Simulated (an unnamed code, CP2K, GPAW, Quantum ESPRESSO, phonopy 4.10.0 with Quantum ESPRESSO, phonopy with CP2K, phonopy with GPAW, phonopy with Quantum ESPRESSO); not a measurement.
# SnCl2 (P-3m1): modes at Γ in several programs

Aim: the zone-centre modes of SnCl2 (P-3m1) from the forces on displaced atoms, in more than one program.

Calculated with Quantum ESPRESSO 7.5; DFT LDA, scalar-relativistic, plane waves, PseudoDojo norm-conserving pseudopotentials (first level).

## (1) The starting structure

The cell holds 3 atoms: 1 Sn and 2 Cl. Its edges and angles: a = 4.050 Å, b = 4.050 Å, c = 20.000 Å, α = 90.0°, β = 90.0°, γ = 120.0°. Vacuum lies along c.

## (2) A first look

A cheap run with smearing and empty bands tells whether the crystal has a gap, which sets the smearing width and the k meshes later on.

This step: DFT LDA, scalar-relativistic, plane waves, PAW; PAW set soft_1 (unnamed code).

Input file input.yaml:

```yaml
crystal:
  lattice:
    - [4.05, 0.0, 0.0]
    - [-2.025, 3.5074, 0.0]
    - [0.0, 0.0, 20.0]
  atoms:
    - { symbol: Sn, position: [0.0, 0.0, 0.5] }
    - { symbol: Cl, position: [0.333333, 0.666667, 0.5675] }
    - { symbol: Cl, position: [0.666667, 0.333333, 0.4325] }
kpoints:
  mp_grid: { grid: [6, 6, 1] }
hamiltonian:
  xc: lda
  pseudopotentials: { kind: paw, paw: { folder: soft_1 }, xc_functional: pbe }
scf:
  occupations: { method: gaussian, width: 0.1 }
output:
  forces: true
  stress: true
  eigenvalues: true
```

Run with:

```sh
> dft run input.yaml --threads 2 --pin off --max-ram 5120MiB --backend cpu --events-out ev --progress --plain --runs-dir out
```

Numbers of over 12 decimals in the logs are rounded to 6 here.

Output:

```text
Warning: the atoms were moved onto the symmetric positions of the space group found under crystal.symmetry.tolerance 1.0e-5 (fractional; no operation is sought that the atoms, as they stand in a round, miss by more than twice it, and no atom is moved by as much as it), and the run uses the moved positions. Before a round's move an operation carried an atom to 4.05e-6 Å from where it should land, the largest such dist [...]
Engine: dft, aarch64-unknown-linux-gnu
Pseudopotentials: kind: paw
Pseudopotential: Sn, paw, valence charge 14, recommended cutoff 420 eV (normal), soft_1/Sn.paw
Pseudopotential: Cl, paw, valence charge 7, recommended cutoff 420 eV (normal), soft_1/Cl.paw
Functional definition: SPW92
  exchange = slater_x
  correlation = pw_c
Crystal: 3 atoms, lattice volume = 284.099 Å³
Basis set: ecut = 420 eV, 5539 PW (Γ)
[...]
E_core_change = 0.805875  (= ΣΔE_core)
  E_smearing   = -0.000000  (= −TS)
  E_closure    = 0.000000  (closes the sum)
  Σ components = -7970.148475   (vs F -7970.148475, Δ=0.00e0)
--- Forces (eV/Å), atoms counted from 1 ---
  atom   1  Sn     0.00000000     0.00000000     0.00000000
  atom   2  Cl     0.00000000    -0.00000000     0.90866538
  atom   3  Cl    -0.00000000     0.00000000    -0.90866538
  max |Σ_I F_I| component: 3.70e-17 eV/Å
--- Stress (GPa, compression-positive) ---
        1.849637       0.000000       0.000000
        0.000000       1.849637       0.000000
        0.000000       0.000000       1.384240
  P = ⅓ Tr σ = 1.6945 GPa (16.945 kbar)
--- Band table (eV; the first three rows and the last of 7) ---
  k-point 0: bands = [... 10 lower, -5.9572, -5.9572, -5.5905, -4.1454, -1.2888, 0.7362, 0.7362, 2.5876]
  k-point 1: bands = [... 10 lower, -6.1895, -5.7658, -5.5435, -3.5920, -0.6398, 0.5950, 1.1251, 2.9354]
  k-point 2: bands = [... 10 lower, -6.4105, -5.7331, -5.5765, -3.3713, -0.1719, 1.7326, 1.7852, 3.3443]
  k-point 6: bands = [... 10 lower, -7.1025, -5.6412, -5.6412, -2.8746, 1.6703, 1.7270, 1.7270, 4.0210]
[key lines of the parts left out:]
SCF converged after 7 iterations
Free energy (F): -7970.148475 eV
Fermi energy:    -2.079548 eV
```

It took 1.7 s on 2 threads of Arm Neoverse V1, shared host; peak memory 0.4 GiB; 2.7 s of CPU time.

Worked out from the results:

```
gap on the k-mesh : 1.586 eV
area per atom     : 4.735 Å²
```

A gap of 1.6 eV opens on this mesh, so the crystal is taken as an insulator.

## (3) Relaxing the cell, Quantum ESPRESSO LDA

A level has its own equilibrium cell, which is sought here; levels that aren't relaxed below take the first one's cell. Plane waves with PseudoDojo NC potentials: the basis doesn't move with the atoms and converges with the cutoff.

This step: DFT LDA, scalar-relativistic, plane waves, PseudoDojo norm-conserving pseudopotentials (Quantum ESPRESSO 7.5).

Input file relax.py:

```python
import os
import numpy as np
from ase.io import read, write
from ase.calculators.espresso import Espresso, EspressoProfile
from ase.constraints import FixSymmetry
from ase.optimize import BFGS
from ase.filters import FrechetCellFilter

def calculator(label):
    return Espresso(profile=EspressoProfile(command='mpirun -n 2 pw.x -nk 2', pseudo_dir=os.path.abspath('pseudo')), directory=label,
                    pseudopotentials={'Sn': 'Sn.upf', 'Cl': 'Cl.upf'}, kpts=(6, 6, 1),
                    input_data=dict(ecutwfc=75.0, ecutrho=300.0, occupations='smearing', smearing='gaussian', degauss=0.002, conv_thr=1e-10,
                                    mixing_beta=0.7, electron_maxstep=200, tprnfor=True, tstress=True))

atoms = read('POSCAR')
atoms.set_constraint(FixSymmetry(atoms, symprec=1e-3))
atoms.calc = calculator('relax')
opt = BFGS(FrechetCellFilter(atoms, mask=[1, 1, 0, 0, 0, 1]), trajectory='relax.traj')
if not opt.run(fmax=0.002, steps=80):
    raise RuntimeError('relaxation not converged')
print('cell', atoms.cell.cellpar().round(4), 'volume per atom', round(atoms.get_volume() / len(atoms), 4))
```

Input file POSCAR:

```
Sn Cl
 1.0000000000000000
     4.0499999999999998    0.0000000000000000    0.0000000000000000
    -2.0249999999999999    3.5074000000000001    0.0000000000000000
     0.0000000000000000    0.0000000000000000   20.0000000000000000
 Sn  Cl 
   1   2
Direct
  0.0000000000000000  0.0000000000000000  0.5000000000000000
  0.3333330000000000  0.6666670000000000  0.5675000000000000
  0.6666670000000000  0.3333330000000000  0.4325000000000001
```

Run with:

```sh
> python relax.py
```

Output:

```text
[banners, grids, parts of the stress and lines that vanish by symmetry left out]
[clock times left out]
Step          Energy          fmax
BFGS:    0    -3033.196999        1.099996
BFGS:    1    -3033.250673        0.903428
BFGS:    2    -3033.378621        0.139696
BFGS:    3    -3033.381021        0.061212
[...]
BFGS:   10    -3033.385467        0.002779
BFGS:   11    -3033.385470        0.000154
cell [  4.1338   4.1338  20.      90.      90.     120.    ] volume per atom 98.6593
```

Relaxation path:

```csv
step,energy less that of the first step (eV),largest force (eV/Å),volume (Å³)
1,0.0000,0.9200,284.10
2,-0.0537,0.7709,287.09
3,-0.1816,0.1397,301.84
4,-0.1840,0.0612,303.85
5,-0.1842,0.0469,304.09
6,-0.1845,0.0296,304.11
7,-0.1853,0.0013,303.47
8,-0.1865,0.0278,301.54
9,-0.1878,0.0373,298.47
10,-0.1884,0.0189,296.29
11,-0.1885,0.0028,295.90
12,-0.1885,0.0002,295.98
```

```csv
cell as run,before,after,change
a (Å),4.050,4.134,+2.1 %
b (Å),4.050,4.134,+2.1 %
```

The atoms that moved most (Å, along periodic axes as changes of fractional coordinates times the final cell, across vacuum about the mean position):

```csv
atom,dx,dy,dz,length
Cl2,0.000,0.000,0.141,0.141
Cl3,0.000,0.000,-0.141,0.141
```

The relaxed structure:

```
Sn Cl
1.0
     4.13380    0.00000    0.00000
    -2.06690    3.57997    0.00000
     0.00000    0.00000   20.00000
Sn Cl
1 2
Direct
  0.00000 0.00000 0.50000
  0.33333 0.66667 0.57454
  0.66667 0.33333 0.42546
```

Worked out from the results:

| Item | Value |
| --- | --- |
| area per atom | 4.933 Å² |

The cutoff is raised for this step, since the stress converges more slowly than the forces and a low one would shrink the cell.

## (4) Displaced cells, Quantum ESPRESSO LDA (own cell)

At the zone centre all cells move alike, so single atoms of the unit cell are moved, by 0.01 Å along the few directions that symmetry leaves unlike. In this tall cell the chosen directions point almost along c, so the in-plane shifts are only some thousandths of an Å and the in-plane and shear modes carry more noise.

Input file forces.py:

```python
import os
import numpy as np
from ase.io import read, write
from ase.calculators.espresso import Espresso, EspressoProfile
from glob import glob

def calculator(label):
    return Espresso(profile=EspressoProfile(command='mpirun -n 2 pw.x -nk 2', pseudo_dir=os.path.abspath('pseudo')), directory=label,
                    pseudopotentials={'Sn': 'Sn.upf', 'Cl': 'Cl.upf'}, kpts=(6, 6, 1),
                    input_data=dict(ecutwfc=64.0, ecutrho=256.0, occupations='smearing', smearing='gaussian', degauss=0.002, conv_thr=1e-10,
                                    mixing_beta=0.7, electron_maxstep=200, tprnfor=True, tstress=False))

forces = []
for name in sorted(glob('POSCAR-*')):
    atoms = read(name, format='vasp')
    atoms.calc = calculator(name.replace('POSCAR', 'disp'))
    forces.append(atoms.get_forces())
    print(name, 'energy', round(atoms.get_potential_energy(), 6), 'eV  largest force', round(float(abs(forces[-1]).max()), 5), 'eV/A', flush=True)
np.save('forces.npy', np.array(forces))
```

Input file POSCAR:

```
Sn Cl
 1.0000000000000000
     4.1337988144720770    0.0000000000000000    0.0000000000000000
    -2.0668994072360385    3.5799747874668140    0.0000000000000000
     0.0000000000000000    0.0000000000000000   20.0000000000000000
 Sn  Cl 
   1   2
Direct
  0.0000000000000000  0.0000000000000000  0.5000000000000000
  0.3333333333333333  0.6666666666666665  0.5745436000000000
  0.6666666666666665  0.3333333333333333  0.4254564000000001
```

Input file displace.py:

```python
import phonopy
from phonopy.interface.calculator import read_crystal_structure, write_supercells_with_displacements

cell, info = read_crystal_structure('POSCAR', interface_mode='vasp')
ph = phonopy.Phonopy(cell, supercell_matrix=[1, 1, 1], primitive_matrix='P')
ph.generate_displacements(distance=0.01)
write_supercells_with_displacements('vasp', ph.supercell, ph.supercells_with_displacements)
ph.save('phonopy_disp.yaml')
print(len(ph.supercells_with_displacements), 'displaced supercells of', len(ph.supercell), 'atoms')
```

Run with:

```sh
> python displace.py
> python forces.py
```

Output:

```text
POSCAR-001 energy -3033.37247 eV  largest force 0.07056 eV/A
POSCAR-002 energy -3033.372627 eV  largest force 0.03797 eV/A
POSCAR-003 energy -3033.372631 eV  largest force 0.03753 eV/A
```

The largest force components lie between 0.038 and 0.071 eV/Å.

## (5) From forces to phonons, Quantum ESPRESSO LDA (own cell)

Forces over shifts give the constants, symmetry fills in the rest, and the drift of the forces is removed so that the acoustic modes vanish at Γ.

Input file phonons.py:

```python
import numpy as np
import phonopy

ph = phonopy.load('phonopy_disp.yaml', produce_fc=False, is_nac=False)
f = np.load('forces.npy')
ph.forces = f - f.mean(axis=1, keepdims=True)
ph.produce_force_constants()
ph.symmetrize_force_constants()
ph.run_qpoints([[0, 0, 0]])
print('THz', np.round(ph.qpoints.frequencies[0], 3))
ph.set_irreps([0, 0, 0], degeneracy_tolerance=0.05)
ph.show_irreps()
```

Run with:

```sh
> python phonons.py
```

Output:

```text
THz [0.    0.    0.    2.267 2.267 4.596 4.596 5.318 6.3  ]

-------------------------------
  Irreducible representations
-------------------------------
q-point: [0. 0. 0.]
Point group: -3m
Point group at q-point: -3m

Original rotation matrices:

     1         2         3         4         5         6
 --------  --------  --------  --------  --------  --------
  1  0  0  -1  0  0   0 -1  0   0  1  0  -1  1  0   1 -1  0
  0  1  0   0 -1  0   1 -1  0  -1  1  0  -1  0  0   1  0  0
  0  0  1   0  0 -1   0  0  1   0  0 -1   0  0  1   0  0 -1

     7         8         9        10        11        12
 --------  --------  --------  --------  --------  --------
  0  1  0   0 -1  0   1 -1  0  -1  1  0  -1  0  0   1  0  0
  1  0  0  -1  0  0   0 -1  0   0  1  0  -1  1  0   1 -1  0
  0  0 -1   0  0  1   0  0 -1   0  0  1   0  0 -1   0  0  1

Transformation matrix:

 1.000  0.000  0.000
 0.000  1.000  0.000
 0.000  0.000  1.000

Rotation matrices after transformation matrix:

     E         i        C3        S6        C3        S6
 --------  --------  --------  --------  --------  --------
  1  0  0  -1  0  0   0 -1  0   0  1  0  -1  1  0   1 -1  0
  0  1  0   0 -1  0   1 -1  0  -1  1  0  -1  0  0   1  0  0
  0  0  1   0  0 -1   0  0  1   0  0 -1   0  0  1   0  0 -1

    C2'       sgd       C2'       sgd       C2'       sgd
 --------  --------  --------  --------  --------  --------
  0  1  0   0 -1  0   1 -1  0  -1  1  0  -1  0  0   1  0  0
  1  0  0  -1  0  0   0 -1  0   0  1  0  -1  1  0   1 -1  0
  0  0 -1   0  0  1   0  0 -1   0  0  1   0  0 -1   0  0  1

Character table:

  1 (  -0.000): Not found. Try adjusting tolerance value in IRREPS.
    ( 3,   0.0) ( 3, 180.0) ( 0,   0.0) ( 0,   0.0) ( 0,   0.0) ( 0,   0.0)
    ( 1, 180.0) ( 1,   0.0) ( 1, 180.0) ( 1,   0.0) ( 1, 180.0) ( 1,   0.0)

  4 (   2.267): Eu
    ( 2,   0.0) ( 2, 180.0) ( 1, 180.0) ( 1,   0.0) ( 1, 180.0) ( 1,   0.0)
    ( 0,   0.0) ( 0,   0.0) ( 0,   0.0) ( 0,   0.0) ( 0,   0.0) ( 0,   0.0)

  6 (   4.596): Eg
    ( 2,   0.0) ( 2,   0.0) ( 1, 180.0) ( 1, 180.0) ( 1, 180.0) ( 1, 180.0)
    ( 0,   0.0) ( 0,   0.0) ( 0,   0.0) ( 0,   0.0) ( 0,   0.0) ( 0,   0.0)

  8 (   5.318): A1g
    ( 1,   0.0) ( 1,   0.0) ( 1,   0.0) ( 1,   0.0) ( 1,   0.0) ( 1,   0.0)
    ( 1,   0.0) ( 1,   0.0) ( 1,   0.0) ( 1,   0.0) ( 1,   0.0) ( 1,   0.0)

  9 (   6.300): A2u
    ( 1,   0.0) ( 1, 180.0) ( 1,   0.0) ( 1, 180.0) ( 1,   0.0) ( 1, 180.0)
    ( 1, 180.0) ( 1,   0.0) ( 1, 180.0) ( 1,   0.0) ( 1, 180.0) ( 1,   0.0)
```

Worked out from the results:

* highest optical zone-centre mode (no LO-TO term): 210.1 cm⁻¹
* lowest optical zone-centre mode: 75.63 cm⁻¹

No LO-TO term; unit eigenvectors of the mass-weighted matrix. Modes at Γ, with each element's share of the kinetic energy:

```csv
mode,frequency (cm⁻¹),Sn %,Cl %
1,0.0,63,37
2,0.0,63,37
3,0.0,63,37
4,75.6,37,63
5,75.6,37,63
6,153.3,0,100
7,153.3,0,100
8,177.4,0,100
9,210.1,37,63
```

Displacements in mode 5 (75.6 cm⁻¹), the largest set to 1:
```
Sn1  0.60  0.05  0.00
Cl2 -1.00 -0.08  0.00
Cl3 -1.00 -0.08  0.00
```

Displacements in mode 8 (177.4 cm⁻¹), the largest set to 1:
```
Sn1  0.00  0.00  0.00
Cl2  0.00  0.00 -1.00
Cl3  0.00  0.00  1.00
```

The lowest optical mode at Γ lies at 76 cm⁻¹.

## (6) Relaxing the cell, GPAW LDA

A level has its own equilibrium cell, which is sought here; levels that aren't relaxed below take the first one's cell. Plane waves don't move with the atoms and converge with the cutoff; the PAW setups add fixed atomic parts.

This step: DFT LDA, scalar-relativistic, plane waves, GPAW PAW setups (GPAW 26.7.0).

Input file relax.py:

```python
import os
import numpy as np
from ase.io import read, write
from gpaw import GPAW, PW, FermiDirac
from ase.constraints import FixSymmetry
from ase.optimize import BFGS
from ase.filters import FrechetCellFilter

def calculator(label):
    return GPAW(mode=PW(650), xc='LDA', kpts={'size': (6, 6, 1), 'gamma': True}, occupations=FermiDirac(0.01),
                convergence={'forces': 1e-4, 'density': 1e-7}, maxiter=200, txt=label + '.txt')

atoms = read('POSCAR')
atoms.set_constraint(FixSymmetry(atoms, symprec=1e-3))
atoms.calc = calculator('relax')
opt = BFGS(FrechetCellFilter(atoms, mask=[1, 1, 0, 0, 0, 1]), trajectory='relax.traj')
if not opt.run(fmax=0.002, steps=80):
    raise RuntimeError('relaxation not converged')
print('cell', atoms.cell.cellpar().round(4), 'volume per atom', round(atoms.get_volume() / len(atoms), 4))
```

POSCAR is that of step 4.

Run with:

```sh
> mpirun -n 2 gpaw python relax.py
```

Output:

```text
[clock times left out]
Step          Energy          fmax
BFGS:    0      -11.873181        0.028396
BFGS:    1      -11.873204        0.025063
BFGS:    2      -11.873240        0.003418
BFGS:    3      -11.873240        0.003322
BFGS:    4      -11.873217        0.000705
cell [  4.1263   4.1263  20.      90.      90.     120.    ] volume per atom 98.3029
cell [  4.1263   4.1263  20.      90.      90.     120.    ] volume per atom 98.3029
```

Relaxation path:

```csv
step,energy less that of the first step (eV),largest force (eV/Å),volume (Å³)
1,0.0000,0.0167,295.98
2,0.0000,0.0142,295.90
3,-0.0001,0.0034,295.34
4,-0.0001,0.0033,295.33
5,0.0000,0.0006,294.91
```

```csv
cell as run,before,after,change
a (Å),4.134,4.126,-0.2 %
b (Å),4.134,4.126,-0.2 %
```

The relaxed structure:

```
Sn Cl
1.0
     4.12633    0.00000    0.00000
    -2.06316    3.57350    0.00000
     0.00000    0.00000   20.00000
Sn Cl
1 2
Direct
  0.00000 0.00000 0.50000
  0.33333 0.66667 0.57460
  0.66667 0.33333 0.42540
```

Worked out from the results:

```
area per atom : 4.915 Å²
```

The cutoff is raised for this step, since the stress converges more slowly than the forces and a low one would shrink the cell.

## (7) Forces on displaced atoms, GPAW LDA (own cell)

In this tall cell the chosen directions point almost along c, so the in-plane shifts are only some thousandths of an Å and the in-plane and shear modes carry more noise.

Input file forces.py:

```python
import os
import numpy as np
from ase.io import read, write
from gpaw import GPAW, PW, FermiDirac
from glob import glob
from ase.parallel import parprint, world

def calculator(label):
    return GPAW(mode=PW(500), xc='LDA', kpts={'size': (6, 6, 1), 'gamma': True}, occupations=FermiDirac(0.01),
                convergence={'forces': 1e-4, 'density': 1e-7}, maxiter=200, txt=label + '.txt')

forces = []
for name in sorted(glob('POSCAR-*')):
    atoms = read(name, format='vasp')
    atoms.calc = calculator(name.replace('POSCAR', 'disp'))
    forces.append(atoms.get_forces())
    parprint(name, 'energy', round(atoms.get_potential_energy(), 6), 'eV  largest force', round(float(abs(forces[-1]).max()), 5), 'eV/A', flush=True)
if world.rank == 0:
    np.save('forces.npy', np.array(forces))
```

Input file POSCAR:

```
Sn Cl
 1.0000000000000000
     4.1263256035298808    0.0000000000000000    0.0000000000000000
    -2.0631628017649404    3.5735027969430320    0.0000000000000000
     0.0000000000000000    0.0000000000000000   20.0000000000000000
 Sn  Cl 
   1   2
Direct
  0.0000000000000000  0.0000000000000000  0.5000000000000000
  0.3333333333333333  0.6666666666666666  0.5746034000000000
  0.6666666666666666  0.3333333333333333  0.4253966000000000
```

displace.py is that of step 4.

Run with:

```sh
> python displace.py
> mpirun -n 2 gpaw python forces.py
```

Output:

```text
POSCAR-001 energy -11.836193 eV  largest force 0.07028 eV/A
POSCAR-002 energy -11.836338 eV  largest force 0.03899 eV/A
POSCAR-003 energy -11.836364 eV  largest force 0.03639 eV/A
```

Numbers from this step:

```yaml
net_force_left_over_by_displaced_cell: 2.40e-4, 3.00e-5, 3.00e-5 eV/Å
```

The largest force components lie between 0.036 and 0.070 eV/Å.

(Part 1 of 2 ends here.)

[Host names and launcher messages were left out of these logs when they were recorded.]

[Logs are printed without paths, hosts, clocks, repeated set-up lines and the standing remarks that a program may print on its own settings, such as how far it seeks lower states.]

[Hosts, paths, dates, database ids (printed as entryN), source tags and the programs' standing remarks are cut or masked in the printed files.]
